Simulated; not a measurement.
# Decaying states in the gap of Ba2YCuO4

Wanted: the relaxed cell of Ba2YCuO4, its band edges and its decay constants. It is built by putting Y for Sc in the Ba2ScCuO4 structure of space group P4/mmm, with the volume rescaled by atomic radii. The parent structure comes from the Materials Project.

Program: an electronic-structure code. Level of theory: PBE DFT, plane waves, PAW files, in the first sound run; inputs show where later runs differ. Results are calculated unless marked as measured.

This is a report of a sequence of runs, with most program output left out.

The structure was built from a prototype and need not be the compound's stable phase.

## (1) Set-up

The structure is tetragonal, space group P4/mmm (No. 123). The conventional cell has a = 4.232 Å, b = 4.232 Å, c = 8.185 Å, α = 90.00°, β = 90.00°, γ = 90.00°. Ba has 8 O at 2.84 to 3.01 Å nearest. Nearest to Y lie 6 O at 2.12 to 2.25 Å. Nearest to Cu lie 2 O at 1.84 Å. O has 2 Y at 2.12 Å and 4 Ba at 2.84 Å nearest. O has 1 Cu at 1.84 Å and 1 Y at 2.25 Å and 4 Ba at 3.01 Å nearest. It derives from Ba2ScCuO4. Y for Sc in the Ba2ScCuO4 structure of space group P4/mmm. Farther neighbours and most contacts between anions are not listed.

Coordinates:

```
Ba Y Cu O
1.0
     4.23161    0.00000    0.00000
     0.00000    4.23161    0.00000
     0.00000    0.00000    8.18457
Ba Y Cu O
2 1 1 4
Direct
  0.50000 0.50000 0.76798
  0.50000 0.50000 0.23202
  0.00000 0.00000 0.00000
  0.00000 0.00000 0.50000
  0.00000 0.50000 0.00000
  0.50000 0.00000 0.00000
  0.00000 0.00000 0.72467
  0.00000 0.00000 0.27533
```

## (2) Relaxing the new crystal

The substituted atoms don't fit the parent's cell, so cell and atoms relax together. A small smearing keeps the run stable in case the gap closes on the way.

The input, input.yaml:

```yaml
crystal:
  lattice:
    - [4.2316099177, 0.0, 0.0]
    - [0.0, 4.2316099177, 0.0]
    - [0.0, 0.0, 8.1845658428]
  atoms:
    - { symbol: Ba, position: [0.5, 0.5, 0.767977] }
    - { symbol: Ba, position: [0.5, 0.5, 0.232023] }
    - { symbol: "Y", position: [0.0, 0.0, 0.0] }
    - { symbol: Cu, position: [0.0, 0.0, 0.5] }
    - { symbol: O, position: [0.0, 0.5, 0.0] }
    - { symbol: O, position: [0.5, 0.0, 0.0] }
    - { symbol: O, position: [0.0, 0.0, 0.724671] }
    - { symbol: O, position: [0.0, 0.0, 0.275329] }
kpoints:
  mp_grid: { grid: [6, 6, 4] }
scf:
  occupations: { method: gaussian, width: 0.03 }
hamiltonian:
  xc: pbe
output:
  forces: true
  stress: true
relax:
  f_tol: 0.02
  max_steps: 60
  cell: {}
```

Launch:

```
> dft run input.yaml --threads 2 --pin off --max-ram 4096MiB --backend cpu --events-out ev --progress --plain --runs-dir out
```

Elapsed: 70 s, on 2 threads of Arm Neoverse V2, shared host; peak memory 0.56 GiB.

The steps of the relaxation:

```
step  energy less that of the first step (eV)  largest force component (eV/Å)  pressure (GPa)  volume (Å³)
   1                                   0.0000                          1.3920            5.56       146.56
   2                                   0.0146                          1.2504           -2.02       163.27
   3                                  -0.2414                          0.2358           -1.23       157.99
   4                                  -0.2524                          0.1137           -0.42       156.64
   5                                  -0.2552                          0.0092            0.01       156.01
  6*                                  -0.2845                          0.0099            0.31       156.01
   7                                  -0.2841                          0.0147            0.02       156.59
  8*                                  -0.2852                          0.0148            0.02       156.59
   9                                  -0.2851                          0.0003            0.00       156.64
 10*                                  -0.2854                          0.0003            0.00       156.64
```

Relaxation steps marked * repeat the geometry before them on a plane-wave basis chosen anew for their cell, so energy and pressure can jump there.

Forces are held to the 16 operations that the run works with; a distortion that breaks them can't arise in this run.

| conventional cell, symmetrised | before | after | change |
| --- | --- | --- | --- |
| a (Å) | 4.232 | 4.367 | +3.2 % |
| b (Å) | 4.232 | 4.367 | +3.2 % |
| c (Å) | 8.185 | 8.214 | +0.4 % |
| volume (Å³/atom) | 18.32 | 19.58 | +6.9 % |

The atoms that moved most (Å, as changes of fractional coordinates times the final cell):

```csv
atom,dx,dy,dz,length
O8,0.000,0.000,0.047,0.047
O7,0.000,0.000,-0.047,0.047
Ba1,0.000,0.000,0.035,0.035
Ba2,0.000,0.000,-0.035,0.035
```

Final coordinates:

```cif
data_structure
_symmetry_space_group_name_H-M 'P 1'
_symmetry_Int_Tables_number 1
_cell_length_a 4.3671
_cell_length_b 4.3671
_cell_length_c 8.2136
_cell_angle_alpha 90.000
_cell_angle_beta 90.000
_cell_angle_gamma 90.000
_cell_volume 156.64
loop_
_atom_site_label
_atom_site_type_symbol
_atom_site_fract_x
_atom_site_fract_y
_atom_site_fract_z
_atom_site_occupancy
Ba1 Ba 0.50000 0.50000 0.77227 1
Ba2 Ba 0.50000 0.50000 0.22773 1
Y3 Y 0.00000 0.00000 0.00000 1
Cu4 Cu 0.00000 0.00000 0.50000 1
O5 O 0.00000 0.50000 0.00000 1
O6 O 0.50000 0.00000 0.00000 1
O7 O 0.00000 0.00000 0.71892 1
O8 O 0.00000 0.00000 0.28108 1
```

Numbers from this step:

```
free energy  : -24652.5736 eV
Fermi energy : 9.037 eV
pressure     : -0.003423 GPa
```

The largest force component on a free atom ends at 2.9e-4 eV/Å.

## (3) The bulk crystal and its band edges

The energy window and the wavevectors of the next steps follow from the band edges, so these are searched first, off the mesh as well.

The input, input.yaml:

```yaml
crystal:
  lattice:
    - [4.3670578391, 0.0, 0.0]
    - [0.0, 4.3670578391, 0.0]
    - [0.0, 0.0, 8.2135886613]
  atoms:
    - { symbol: Ba, position: [0.5, 0.5, 0.7722736161] }
    - { symbol: Ba, position: [0.5, 0.5, 0.2277263839] }
    - { symbol: "Y", position: [0.0, 0.0, 0.0] }
    - { symbol: Cu, position: [0.0, 0.0, 0.5] }
    - { symbol: O, position: [0.0, 0.5, 0.0] }
    - { symbol: O, position: [0.5, 0.0, 0.0] }
    - { symbol: O, position: [0.0, 0.0, 0.718920667] }
    - { symbol: O, position: [0.0, 0.0, 0.281079333] }
kpoints:
  mp_grid: { grid: [6, 6, 4] }
  band_path: { path: [VBM, CBM], npoints: 30 }
scf:
  occupations: { method: fixed }
hamiltonian:
  xc: pbe
output:
  eigenvalues: true
  write_potential: true
  write_density: true
  volumetric_format: npy
  elf: true
```

It took 30 s on 2 threads; peak memory 0.52 GiB.

This step gave:

* free energy: -24652.5735 eV
* Fermi energy: 8.106 eV
* gap on the k-mesh: 1.862 eV
* gap on path: 1.862 eV, by band count; negative where bands overlap
* direct gap on path: 1.899 eV
* edge places on path: 0, 0.8147 1/A along the path

The electronic bands at the labelled points (eV, zero at the Fermi level (highest filled level under fixed occupations); v1 is the highest filled band, c1 the lowest empty one):

| point | v4 | v3 | v2 | v1 | c1 | c2 | c3 | c4 |
| --- | --- | --- | --- | --- | --- | --- | --- | --- |
| VBM | -0.71 | -0.71 | 0.00 | 0.00 | 2.93 | 3.57 | 3.68 | 3.68 |
| halfway | -1.32 | -0.79 | -0.18 | -0.13 | 2.30 | 3.44 | 4.00 | 4.30 |
| CBM | -1.20 | -0.78 | -0.41 | -0.04 | 1.86 | 3.32 | 4.64 | 4.77 |

Electrostatic potential energy in the ac plane at fractional y = 0.000, with atoms of Y and Cu and O within 0.2 Å of it. With pseudopotentials it is smooth inside the atoms' cores, unlike the true potential.

Ten even steps from '0' (-46 eV) to '9' (13 eV), each cell a mean:
```
00378621378610
12589976799742
66899999999876
89999999999998
68999999999997
24899999999963
02799999999951
24899999999963
68999999999997
56899999999975
02689999999841
00489999999720
01589999999730
24799999999963
78999999999987
46999999999985
02799999999951
03799999999952
46999999999985
89999999999999
78899999999988
34689988999864
01479743588620
00268510278510
```
Columns run along a (4.4 Å; values clipped at the 3rd and 97th percentile), rows up along c (8.2 Å). Atoms in or near the plane, at fractional coordinates: Y at (0.00, 0.00), Cu at (0.00, 0.50), O at (0.50, 0.00), O at (0.00, 0.72), O at (0.00, 0.28).

ELF in the ac plane at fractional y = 0.000, with atoms of Y and Cu and O within 0.2 Å of it. It is the smooth field of the valence electrons, not physical close to the nuclei.

Values, 24 rows by 14 columns, each cell a mean:
```
0.64 0.79 0.77 0.31 0.43 0.81 0.71 0.59 0.77 0.73 0.28 0.48 0.83 0.75
0.83 0.80 0.57 0.18 0.33 0.73 0.80 0.79 0.79 0.62 0.21 0.27 0.71 0.82
0.46 0.38 0.18 0.07 0.17 0.49 0.63 0.66 0.60 0.37 0.11 0.08 0.26 0.42
0.25 0.23 0.16 0.08 0.07 0.16 0.27 0.30 0.24 0.11 0.06 0.10 0.19 0.24
0.78 0.76 0.64 0.37 0.11 0.05 0.05 0.05 0.04 0.06 0.18 0.48 0.70 0.77
0.66 0.79 0.80 0.60 0.26 0.06 0.02 0.02 0.03 0.10 0.38 0.69 0.82 0.75
0.37 0.69 0.81 0.64 0.33 0.08 0.02 0.01 0.03 0.15 0.45 0.73 0.80 0.59
0.64 0.76 0.75 0.55 0.29 0.09 0.02 0.02 0.04 0.15 0.38 0.63 0.78 0.72
0.65 0.58 0.44 0.30 0.19 0.10 0.04 0.02 0.05 0.13 0.22 0.34 0.50 0.62
0.20 0.18 0.16 0.17 0.18 0.13 0.06 0.04 0.08 0.15 0.18 0.16 0.17 0.19
0.46 0.32 0.20 0.19 0.22 0.18 0.09 0.06 0.12 0.21 0.21 0.18 0.23 0.37
0.87 0.55 0.24 0.21 0.25 0.22 0.11 0.07 0.14 0.25 0.24 0.21 0.32 0.69
0.69 0.44 0.23 0.20 0.24 0.20 0.10 0.06 0.13 0.24 0.23 0.20 0.28 0.54
0.22 0.19 0.16 0.17 0.19 0.15 0.08 0.05 0.10 0.18 0.19 0.16 0.17 0.20
0.41 0.36 0.28 0.22 0.17 0.10 0.05 0.03 0.06 0.13 0.19 0.24 0.31 0.38
0.76 0.76 0.65 0.44 0.24 0.09 0.03 0.02 0.04 0.14 0.31 0.52 0.71 0.77
0.41 0.70 0.80 0.63 0.33 0.09 0.02 0.01 0.03 0.16 0.44 0.71 0.80 0.61
0.51 0.74 0.81 0.64 0.31 0.07 0.02 0.02 0.03 0.13 0.43 0.72 0.82 0.67
0.78 0.80 0.73 0.49 0.17 0.05 0.03 0.03 0.03 0.07 0.27 0.60 0.78 0.80
0.53 0.49 0.37 0.18 0.07 0.07 0.12 0.14 0.11 0.06 0.09 0.25 0.43 0.51
0.22 0.17 0.09 0.05 0.11 0.34 0.50 0.53 0.46 0.24 0.08 0.06 0.12 0.19
0.75 0.69 0.40 0.12 0.27 0.65 0.76 0.77 0.74 0.53 0.17 0.18 0.55 0.72
0.77 0.83 0.72 0.26 0.39 0.79 0.78 0.72 0.80 0.70 0.25 0.41 0.81 0.81
0.45 0.73 0.79 0.35 0.45 0.81 0.60 0.37 0.70 0.75 0.30 0.52 0.82 0.64
```
Columns run along a (4.4 Å), rows up along c (8.2 Å). Atoms in or near the plane, at fractional coordinates: Y at (0.00, 0.00), Cu at (0.00, 0.50), O at (0.50, 0.00), O at (0.00, 0.72), O at (0.00, 0.28).

Valence density in the ac plane at fractional y = 0.000, with atoms of Y and Cu and O within 0.2 Å of it. It is the smooth field of the valence electrons, not physical close to the nuclei.

Values in e/Å³, 24 rows by 14 columns, each cell a mean:
```
 4  3  2  1  1  2  4  6  4  1  1  1  2  4
 2  2  1  0  0  1  2  2  1  1  0  0  1  2
 1  1  0  0  0  0  0  0  0  0  0  0  0  1
 0  0  0  0  0  0  0  0  0  0  0  0  0  0
 2  1  0  0  0  0  0  0  0  0  0  0  1  1
 5  3  1  0  0  0  0  0  0  0  0  0  2  4
 7  5  1  0  0  0  0  0  0  0  0  1  2  6
 5  3  1  0  0  0  0  0  0  0  0  0  2  4
 1  1  0  0  0  0  0  0  0  0  0  0  1  1
 2  1  0  0  0  0  0  0  0  0  0  0  1  1
16  7  1  0  0  0  0  0  0  0  0  0  3 10
54 21  3  0  0  0  0  0  0  0  0  1  7 32
31 13  2  0  0  0  0  0  0  0  0  1  4 19
 5  2  1  0  0  0  0  0  0  0  0  0  1  3
 1  1  0  0  0  0  0  0  0  0  0  0  1  1
 3  2  1  0  0  0  0  0  0  0  0  0  1  2
 7  4  1  0  0  0  0  0  0  0  0  1  2  5
 6  4  1  0  0  0  0  0  0  0  0  0  2  5
 3  2  1  0  0  0  0  0  0  0  0  0  1  2
 1  1  0  0  0  0  0  0  0  0  0  0  0  1
 0  0  0  0  0  0  0  0  0  0  0  0  0  0
 2  1  1  0  0  0  1  1  1  0  0  0  1  1
 3  3  1  1  0  1  3  4  3  1  0  1  2  3
 3  4  2  1  1  3  6  7  5  1  1  1  3  4
```
Columns run along a (4.4 Å), rows up along c (8.2 Å). Atoms in or near the plane, at fractional coordinates: Y at (0.00, 0.00), Cu at (0.00, 0.50), O at (0.50, 0.00), O at (0.00, 0.72), O at (0.00, 0.28).

The searched edges give 1.86 eV, as on the mesh.

## (4) Complex bands, plane (001), k-mesh 6×6×4

This step: PBE DFT, plane waves, PAW files; complex bands by layer matching along the plane's normal.

The same crystal is laid in a cell whose first two vectors span the (001) plane (indices of the standard conventional cell, whose axes can be ordered otherwise than in the bulk input). At fixed energy and wavevector in the plane the solver finds all kz, real and complex. A few wavevectors are listed, (0, 0), (0, -0.5) and (0.5, 0) in units of the plane's reciprocal vectors; the slowest state needn't be among them.

Changes to input.yaml since step 3:

```diff
@@ -2,5 +2,5 @@
   lattice:
-    - [4.3670578391, 0.0, 0.0]
-    - [0.0, 4.3670578391, 0.0]
-    - [0.0, 0.0, 8.2135886613]
+    - [4.367057839, 0.0, 0.0]
+    - [0.0, 4.367057839, 0.0]
+    - [0.0, 0.0, 8.213588661]
   atoms:
@@ -16,3 +16,2 @@
   mp_grid: { grid: [6, 6, 4] }
-  band_path: { path: [VBM, CBM], npoints: 30 }
 scf:
@@ -23,5 +22,6 @@
   eigenvalues: true
-  write_potential: true
-  write_density: true
-  volumetric_format: npy
-  elf: true
+  transmission:
+    leads: [[0, 0]]
+    kpoints: [[0.0, 0.0], [0.0, -0.5], [0.5, 0.0]]
+    e_range: [-1.0, 2.86]
+    de: 0.08
```

It took 39 s on 2 threads; peak memory 0.73 GiB; 75 s of CPU time.

Numbers from this step:

```
level to which the leads are filled                       : 0.9309 eV from the Fermi level
decay constant at the filling level, zone centre          : 0.2621 Å⁻¹
decay constant at the filling level, slowest listed point : 0.2621 Å⁻¹
```

K parallel (0, 0); values up to 1.5 1/Å, a degenerate pair printed once or twice; energies at which all values exceed this have no row. Table of Im kz of the slowest decaying states by energy, zero at the highest filled level on the SCF mesh:

| energy (eV) | decay 1 (Å⁻¹) | decay 2 (Å⁻¹) | decay 3 (Å⁻¹) | decay 4 (Å⁻¹) |
| --- | --- | --- | --- | --- |
| -1.00 | 0.224 | 0.382 | 0.483 | 0.613 |
| -0.84 | 0.239 | 0.414 | 0.436 | 0.663 |
| -0.60 | 0.135 | 0.255 | 0.453 | 0.679 |
| -0.44 | 0.187 | 0.262 | 0.475 | 0.683 |
| -0.20 | 0.0606 | 0.271 | 0.503 | 0.659 |
| -0.04 | 0.274 | 0.520 | 0.640 | 0.690 |
| 0.12 | 0.192 | 0.276 | 0.534 | 0.621 |
| 0.36 | 0.276 | 0.297 | 0.554 | 0.592 |
| 0.52 | 0.275 | 0.335 | 0.564 | 0.572 |
| 0.76 | 0.269 | 0.373 | 0.542 | 0.578 |
| 0.92 | 0.262 | 0.389 | 0.522 | 0.585 |
| 1.08 | 0.253 | 0.401 | 0.503 | 0.590 |
| 1.32 | 0.236 | 0.410 | 0.473 | 0.595 |
| 1.48 | 0.219 | 0.412 | 0.454 | 0.597 |
| 1.72 | 0.186 | 0.410 | 0.424 | 0.598 |
| 1.88 | 0.154 | 0.404 | 0.406 | 0.596 |
| 2.04 | 0.106 | 0.383 | 0.398 | 0.563 |
| 2.28 | 0.350 | 0.383 | 0.511 | 0.589 |
| 2.44 | 0.326 | 0.370 | 0.473 | 0.584 |
| 2.68 | 0.283 | 0.346 | 0.407 | 0.576 |
| 2.84 | 0.247 | 0.327 | 0.355 | 0.569 |

K parallel (0, -0.5); values up to 1.5 1/Å, a degenerate pair printed once or twice; energies at which all values exceed this have no row. The Im kz of the slowest decaying states by energy, zero at the highest filled level on the SCF mesh:

```
energy (eV)  decay 1 (Å⁻¹)  decay 2 (Å⁻¹)  decay 3 (Å⁻¹)  decay 4 (Å⁻¹)
    -1.0000          0.156          0.196          0.243          0.357
    -0.7600         0.0671          0.167          0.334          0.387
    -0.5200          0.113          0.140          0.333          0.476
    -0.2800          0.337          0.533          0.624          0.886
    -0.0400          0.161          0.341          0.573          0.706
     0.2800          0.266          0.292          0.346          0.613
     0.5200          0.337          0.343          0.348          0.619
     0.7600          0.349          0.378          0.383          0.547
     1.0000          0.348          0.400          0.403          0.507
     1.2400          0.345          0.368          0.421          0.510
     1.4800          0.302          0.340          0.433          0.532
     1.7200          0.195          0.332          0.442          0.555
     1.9600          0.322          0.446          0.574          0.671
     2.2800          0.175          0.302          0.447          0.592
     2.5200          0.228          0.281          0.443          0.598
     2.7600          0.251          0.253          0.437          0.598
```

K parallel (0.5, 0); values up to 1.5 1/Å, a degenerate pair printed once or twice; energies at which all values exceed this have no row. Im kz of the slowest decaying states against energy, zero at the highest filled level on the SCF mesh:

| energy (eV) | decay 1 (Å⁻¹) | decay 2 (Å⁻¹) | decay 3 (Å⁻¹) | decay 4 (Å⁻¹) |
| --- | --- | --- | --- | --- |
| -1.00 | 0.156 | 0.196 | 0.243 | 0.357 |
| -0.84 | 0.166 | 0.338 | 0.343 | 0.518 |
| -0.68 | 0.120 | 0.163 | 0.333 | 0.422 |
| -0.52 | 0.113 | 0.140 | 0.333 | 0.476 |
| -0.36 | 0.0653 | 0.335 | 0.516 | 0.605 |
| -0.20 | 0.338 | 0.548 | 0.646 | 0.863 |
| -0.04 | 0.161 | 0.341 | 0.573 | 0.706 |
| 0.04 | 0.139 | 0.208 | 0.343 | 0.585 |
| 0.20 | 0.234 | 0.270 | 0.345 | 0.604 |
| 0.36 | 0.293 | 0.312 | 0.347 | 0.621 |
| 0.52 | 0.337 | 0.343 | 0.348 | 0.619 |
| 0.68 | 0.349 | 0.368 | 0.370 | 0.568 |
| 0.84 | 0.349 | 0.387 | 0.393 | 0.530 |
| 1.00 | 0.348 | 0.400 | 0.403 | 0.507 |
| 1.16 | 0.346 | 0.384 | 0.415 | 0.506 |
| 1.32 | 0.343 | 0.349 | 0.425 | 0.517 |
| 1.48 | 0.302 | 0.340 | 0.433 | 0.532 |
| 1.64 | 0.239 | 0.335 | 0.439 | 0.547 |
| 1.80 | 0.133 | 0.329 | 0.443 | 0.562 |
| 1.88 | 0.326 | 0.445 | 0.568 | 0.676 |
| 2.04 | 0.318 | 0.447 | 0.579 | 0.665 |
| 2.20 | 0.141 | 0.308 | 0.447 | 0.588 |
| 2.36 | 0.198 | 0.296 | 0.446 | 0.595 |
| 2.52 | 0.228 | 0.281 | 0.443 | 0.598 |
| 2.68 | 0.247 | 0.262 | 0.439 | 0.599 |
| 2.84 | 0.238 | 0.259 | 0.434 | 0.596 |

At the listed wavevectors the last open channel is at -0.04 eV and the next at +1.88 eV on the grid. At +0.92 eV, the grid energy nearest the filling level (the middle of the gap on the SCF mesh), the slowest state at the listed wavevectors decays with κ = 0.262 Å⁻¹, its amplitude falling by e over 3.8 Å. Through 1 nm of this crystal that state's transmission falls by exp(−2 × 0.262 Å⁻¹ × 10 Å) = 0.0053.

## (5) Complex bands, plane (100), k-mesh 6×4×6

The same for the (100) plane, at (0, 0) and (-0.5, 0), to see how the decay depends on direction.

The input, input.yaml:

```yaml
crystal:
  lattice:
    - [4.367057839, 0.0, 0.0]
    - [0.0, 8.213588661, 0.0]
    - [0.0, 0.0, 4.367057839]
  atoms:
    - { symbol: Ba, position: [0.5, 0.7722736161, 0.5] }
    - { symbol: Ba, position: [0.5, 0.2277263839, 0.5] }
    - { symbol: "Y", position: [0.0, 0.0, 0.0] }
    - { symbol: Cu, position: [0.0, 0.5, 0.0] }
    - { symbol: O, position: [0.5, 0.0, 0.0] }
    - { symbol: O, position: [0.0, 0.0, 0.5] }
    - { symbol: O, position: [0.0, 0.718920667, 0.0] }
    - { symbol: O, position: [0.0, 0.281079333, 0.0] }
kpoints:
  mp_grid: { grid: [6, 4, 6] }
scf:
  occupations: { method: fixed }
hamiltonian:
  xc: pbe
output:
  eigenvalues: true
  transmission:
    leads: [[0, 0]]
    kpoints: [[0.0, 0.0], [-0.5, 0.0]]
    e_range: [-1.0, 2.86]
    de: 0.08
```

It took 1.8 min on 2 threads; peak memory 1 GiB.

This step gave:

```yaml
level_to_which_the_leads_are_filled: 0.9310 eV from the Fermi level
decay_constant_at_the_filling_level_zone_centre: 0.2884 Å⁻¹
decay_constant_at_the_filling_level_slowest_listed_point: 0.2884 Å⁻¹
```

K parallel (0, 0); values up to 1.5 1/Å, a degenerate pair printed once or twice; energies at which all values exceed this have no row. The Im kz of the slowest decaying states by energy, zero at the highest filled level on the SCF mesh:

```csv
energy (eV),decay 1 (Å⁻¹),decay 2 (Å⁻¹),decay 3 (Å⁻¹),decay 4 (Å⁻¹)
-1.00,0.364,0.367,0.433,0.486
-0.84,0.358,0.390,0.446,0.447
-0.68,0.342,0.411,0.456,0.527
-0.52,0.0948,0.273,0.314,0.342
-0.36,0.141,0.260,0.350,0.438
-0.20,0.0903,0.173,0.386,0.446
-0.04,0.199,0.300,0.309,0.407
0.04,0.210,0.355,0.362,0.414
0.20,0.229,0.424,0.425,0.447
0.36,0.245,0.430,0.452,0.470
0.52,0.260,0.433,0.448,0.466
0.68,0.272,0.433,0.443,0.459
0.84,0.283,0.432,0.434,0.451
1.00,0.293,0.423,0.429,0.441
1.16,0.301,0.409,0.425,0.429
1.32,0.308,0.391,0.415,0.419
1.48,0.312,0.367,0.399,0.411
1.64,0.312,0.332,0.382,0.403
1.80,0.194,0.302,0.345,0.367
1.88,0.290,0.362,0.375,0.387
2.04,0.241,0.357,0.375,0.401
2.20,0.122,0.355,0.361,0.401
2.36,0.230,0.346,0.350,0.382
2.52,0.272,0.328,0.333,0.372
2.68,0.297,0.303,0.309,0.370
2.84,0.264,0.287,0.317,0.370
```

K parallel (-0.5, 0); values up to 1.5 1/Å, a degenerate pair printed once or twice; energies at which all values exceed this have no row. The Im kz of the slowest decaying states by energy, zero at the highest filled level on the SCF mesh:

```csv
energy (eV),decay 1 (Å⁻¹),decay 2 (Å⁻¹),decay 3 (Å⁻¹),decay 4 (Å⁻¹)
-1.0000,0.0790,0.302,0.457,0.643
-0.7600,0.0400,0.189,0.287,0.322
-0.5200,0.137,0.194,0.306,0.442
-0.2800,0.186,0.369,0.485,0.497
-0.0400,0.220,0.411,0.521,0.653
0.2800,0.256,0.382,0.447,0.476
0.5200,0.277,0.465,0.475,0.534
0.7600,0.295,0.478,0.499,0.531
1.0000,0.310,0.474,0.488,0.565
1.2400,0.323,0.448,0.474,0.508
1.4800,0.335,0.352,0.419,0.485
1.7200,0.212,0.345,0.387,0.457
1.9600,0.349,0.353,0.421,0.607
2.2800,0.279,0.286,0.362,0.421
2.5200,0.105,0.171,0.368,0.408
2.7600,0.176,0.373,0.388,0.582
```

At the listed wavevectors the last open channel is at -0.04 eV and the next at +1.88 eV on the grid. At +0.92 eV, the grid energy nearest the filling level (the middle of the gap on the SCF mesh), the slowest state at the listed wavevectors decays with κ = 0.288 Å⁻¹, its amplitude falling by e over 3.5 Å; the first such run, plane (001), gave 0.262 Å⁻¹.

(Continued in part 2 of 2.)

[Logs are printed without paths, hosts, clocks, repeated set-up lines and the standing remarks that a program may print on its own settings, such as how far it seeks lower states.]

[Hosts, paths, dates, database ids (printed as entryN), source tags and the programs' standing remarks are cut or masked in the printed files.]
